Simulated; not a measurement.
Computed results, one entry a study.

```cif
data_cr
_symmetry_space_group_name_H-M 'P 1'
_symmetry_Int_Tables_number 1
_cell_length_a 2.8800
_cell_length_b 2.8800
_cell_length_c 35.2800
_cell_angle_alpha 90.000
_cell_angle_beta 90.000
_cell_angle_gamma 90.000
_cell_volume 292.63
loop_
_atom_site_label
_atom_site_type_symbol
_atom_site_fract_x
_atom_site_fract_y
_atom_site_fract_z
_atom_site_occupancy
Cr1 Cr 0.00000 0.00000 0.25741 1
Cr2 Cr 0.50000 0.50000 0.29551 1
Cr3 Cr 0.00000 0.00000 0.33754 1
Cr4 Cr 0.50000 0.50000 0.37755 1
Cr5 Cr 0.00000 0.00000 0.41837 1
Cr6 Cr 0.50000 0.50000 0.45918 1
Cr7 Cr 0.00000 0.00000 0.50000 1
Cr8 Cr 0.50000 0.50000 0.54082 1
Cr9 Cr 0.00000 0.00000 0.58163 1
Cr10 Cr 0.50000 0.50000 0.62245 1
Cr11 Cr 0.00000 0.00000 0.66246 1
Cr12 Cr 0.50000 0.50000 0.70449 1
Cr13 Cr 0.00000 0.00000 0.74259 1
_calc_subject 'Surface bands of Cr(100), 13 layers'
_calc_method 'plane-wave DFT, PBE, built-in PAW'
_calc_program 'unnamed code'
_calc_settings_of_one_run 'cutoff 420 eV, 14×14×1 k-mesh, Fermi-Dirac occupations, smearing width 0.05 eV, collinear spin, surface Cr(100), 13 layers, starting moments on Cr, summing to 2 μB'
_calc_cost '3 runs, 12 min in all on 4 threads of Intel Xeon 6975P-C (Granite Rapids), shared host (the runs of this entry)'
_calc_notes 'The run is spin-polarised, with a total moment of 3.90 μB a cell (absolute 19.66). The program’s warnings: xc potential rough in thin density. The in-plane lattice is held at a typed value, so part of the relaxation answers the strain against the functional’s own lattice constant. Image-potential states are missing at this level, since the potential falls off too fast in the vacuum.'
_calc_work_function '3.70 eV'
_calc_surface_weighted_level_nearest_the_fermi_level_at_the_zone_centre '0.513 eV'
_calc_surface_weighted_level_nearest_the_fermi_level_at_m '0.263 eV'
_calc_surface_weighted_level_nearest_the_fermi_level_at_x '0.729 eV'
```

[Logs are printed without paths, hosts, clocks, repeated set-up lines and the standing remarks that a program may print on its own settings, such as how far it seeks lower states.]

[Hosts, paths, dates, database ids (printed as entryN), source tags and the programs' standing remarks are cut or masked in the printed files.]

[Maps of the electrostatic potential energy from the program leave out the sawtooth potential of an applied field or a dipole correction, so their vacuum need not be flat; planar profiles and work functions include it.]
